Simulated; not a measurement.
# Decay of the filled-state tunnelling current above the Ir(100)-(3×1) missing-row surface at −0.4 V

**Wanted:** the rate at which the density of the filled states of Ir(100)-(3×1) falls off into the vacuum, and the factor by which the tunnelling current drops when the tip withdraws by one ångström. The sample bias is −0.4 V. The factor is needed to turn a change of current into a change of height, and to set the gain of the feedback loop.

The numbers hold for a bare slab with the (3×1) missing-row structure, set up as a model. Clean, annealed Ir(100) is known for a different, quasi-hexagonal top layer.

## Model

In the Tersoff–Hamann picture the current follows the density of the sample states in the bias window, taken at the centre of the tip. We assume that the potential outside the surface is flat and lies at the vacuum level. This leaves out the image potential, the attraction that a metal exerts on an electron in front of it. A state of energy $E$, counted from the Fermi level, and parallel wavevector $k$ then decays as

$$\psi\propto e^{-\sqrt{\kappa^2+k^2}\,z},\qquad \frac{\hbar^2\kappa^2}{2m_0}=\phi-E .$$

Two averages are needed.

**Energy.** The density at height $z$ carries the factor $e^{-2\kappa z}$. Since $d\kappa/dE=-1/(2\kappa\,\hbar^2/2m_0)$, the weight of a state grows with energy as $e^{E/E_0}$, with $E_0=(\hbar^2/2m_0)\,\kappa/z$. For a flat density of states between $eV$ and the Fermi level, the mean energy is

$$\langle E\rangle=eV-E_0+\frac{eV}{e^{eV/E_0}-1}.$$

**Parallel momentum.** We give all $k$ equal weight at $z=0$, the plane of the top atoms. With $q=\sqrt{\kappa^2+k^2}$ as the variable, the sum becomes

$$\frac{1}{2\pi}\int_\kappa^\infty q\,e^{-2qz}\,dq=\frac{\kappa}{4\pi z}\,e^{-2\kappa z}\left(1+\frac{1}{2\kappa z}\right).$$

The last bracket is dropped, as is right for large $\kappa z$. The logarithmic slope of the density is then $2\kappa+1/z$, so the apparent decay constant is $\kappa_{app}=\kappa+1/2z$.

| quantity | symbol | value | unit | origin |
| --- | --- | --- | --- | --- |
| work function of the upper face | $\phi$ | 5.606 | eV | computed [1] |
| sample bias: states between the Fermi level and eV count | $V$ | −0.4 | V | chosen condition |
| middle of the range of heights, 3 to 5 Å over the top atoms, in which the decay is read | $z$ | 4 | Å | chosen condition |
| computed decay constant: half the slope of ln(density) between 3 and 5 Å | $\kappa_{ref}$ | 1.334 | 1/Å | computed [1] |

[1] Computed: unnamed code, plane-wave DFT, LDA, built-in PAW; Tersoff-Hamann images.

Constants: $\hbar^2/2m_0$ = 3.81 eV Å².

## Working

At the Fermi level the decay constant is

$$\kappa_F=\sqrt{\frac{5.606\ \text{eV}}{3.81\ \text{eV Å}^2}}=1.213\ \text{Å}^{-1}.$$

The energy scale of the weighting follows:

$$E_0=\frac{3.81\ \text{eV Å}^2\times1.213\ \text{Å}^{-1}}{4\ \text{Å}}=1.155\ \text{eV}.$$

With $eV/E_0=-0.3463$ and $e^{-0.3463}=0.7073$, the mean energy is

$$\langle E\rangle=-0.4-1.155+\frac{-0.4}{0.7073-1}=-0.188\ \text{eV}.$$

This is close to the middle of the window, as it must be when $E_0$ is well above the width of the window. At this energy and zero parallel momentum,

$$\kappa=\sqrt{\frac{5.606+0.188}{3.81}}\ \text{Å}^{-1}=1.233\ \text{Å}^{-1}.$$

The sum over parallel momenta raises it to

$$\kappa_{app}=1.233\ \text{Å}^{-1}+\frac{1}{2\times4\ \text{Å}}=1.358\ \text{Å}^{-1}.$$

The current therefore changes per ångström by the factor

$$f=e^{2\times1.358}=15.1,$$

and one decade of current corresponds to

$$d_{10}=\frac{\ln 10}{2\times1.358\ \text{Å}^{-1}}=0.848\ \text{Å}.$$

## Check against the computed density

The reference is a density-functional calculation in the local density approximation (LDA). It gives the density of the states in the window, averaged over planes parallel to the surface. The atomic positions come from a relaxation with another functional, PBE. The program warned that the exchange-correlation potential is rough where the density is thin. That is the region in which the decay is read, and the effect of the roughness on the slope was not tested.

Computed planar mean of the density of the window (computed: unnamed code, plane-wave DFT, LDA, built-in PAW; Tersoff-Hamann images):

| height over the top atom (Å) | density (e/Å³) |
| --- | --- |
| 3.000 | 1.338×10⁻⁴ |
| 3.500 | 3.573×10⁻⁵ |
| 4.000 | 9.426×10⁻⁶ |
| 4.500 | 2.473×10⁻⁶ |
| 5.000 | 6.475×10⁻⁷ |

Half the slope of the logarithm of this density between 3 and 5 Å is $\kappa_{ref}=1.334$ Å⁻¹. Read as a plain barrier without parallel momentum, that slope would mean

$$\phi_{app}=3.81\ \text{eV Å}^2\times(1.334\ \text{Å}^{-1})^2=6.78\ \text{eV},$$

which is 1.17 eV above the work function put in. Only about 0.2 eV of this comes from the mean energy lying below the Fermi level. A work function read from such a slope without correction would be too high.

| quantity | estimate | reference | unit | estimate less reference |
| --- | --- | --- | --- | --- |
| decay constant, zero parallel momentum | 1.233 | 1.334 (a) | 1/Å | −0.10 (−7.6 %) |
| decay constant with the sum over parallel momenta | 1.358 | 1.334 (a) | 1/Å | +0.024 (+1.8 %) |
| fall of the current for one ångström | 15.1 | 14.4 (a) | – | +0.70 (+4.9 %) |

(a) Full calculation, as in [1].

Without parallel momentum the decay is too slow by 7.6 %. With it the estimate is 1.8 % too fast. The computed decay thus lies near the summed estimate. This alone does not show that the states weigh alike over the surface Brillouin zone.

The close agreement is partly a cancellation, and the table of densities shows why. In a flat potential the planar mean is a sum of decaying exponentials with positive weights, so its local decay can only become slower with height. The computed density does the opposite: it falls by a factor of about 3.7 over the first half ångström and by about 3.8 over the last. The potential is therefore not yet flat at these heights.

A likely reason is the exchange-correlation tail, which in LDA holds the potential below the vacuum level and slows the decay near the surface. The densities do not prove this: the potential itself was not examined, and it is the part that the program reports as rough. To give the scale: a lowering by only 0.3 eV would take about 0.03 Å⁻¹ off the decay constant, which is already enough to cover the excess of the estimate. If the tail is the reason, parallel momentum contributes more than the 0.10 Å⁻¹ by which the first estimate falls short.

The LDA tail dies out together with the density. The image potential of a real metal falls only as the inverse of the distance and so reaches further out. It is missing from the reference as well as from the estimate, and it would slow the decay of the sample's density at these heights.

Two doubts in the momentum sum are of similar size. The dropped bracket would add about 0.01 Å⁻¹. The plane where all $k$ weigh alike is uncertain by about an ångström: moving it outward by that much adds about 0.04 Å⁻¹, and moving it inward takes off somewhat less.

## Answer and its doubt

The density falls as $e^{-2\kappa_{app}z}$ with $\kappa_{app}$ between 1.33 and 1.36 Å⁻¹. **For this model surface in LDA, withdrawing the tip by one ångström lowers the current by a factor of 14 to 15.** The ends of this range are the computed value and the estimate. They are not error limits for a real surface, since both lack the image potential.

The work function enters the estimate and the reference alike, so their agreement does not test it. An error of 0.3 eV in it would change the factor by about 6 %, which is enough to carry either end out of the range given. A calculation of this surface with the PBE functional has been left out here, so the range does not include the dependence on the functional.

The factor belongs to the planar mean. Because the corrugation of the density dies out with height, the current falls somewhat faster above the rows and clearly more slowly above the troughs.

A measurement of $\ln I$ against $z$ at fixed bias would settle the value for a given instrument, provided the height scale is well calibrated. An error of 5 % in that scale alone shifts the factor by about 14 %.

## Next calculation

The next step is a calculation of the whole junction, with the tip and the bias field across the gap; the density used here is that of the sample alone. Done in LDA, such a calculation would still lack the image potential. At −0.4 V the field lowers the barrier, averaged over the gap, by about 0.2 eV as seen from the sample's Fermi level. This reduces the decay constant by about 0.02 Å⁻¹ and the factor by about 4 %. A tip with a lower work function than this iridium face reduces both further, and one with a higher work function acts the other way.

Wall times in the study that this comes from, which may hold more runs than are used here (Ir, 11 atoms, cutoff 420 eV), all on 4 threads of Arm Neoverse V1, shared host:

| run | level | k-mesh | wall time |
| --- | --- | --- | --- |
| relaxation of atoms | PBE | 4×10×1 | 2.4 min |
| SCF | LDA | 8×22×1 | 2.7 min |
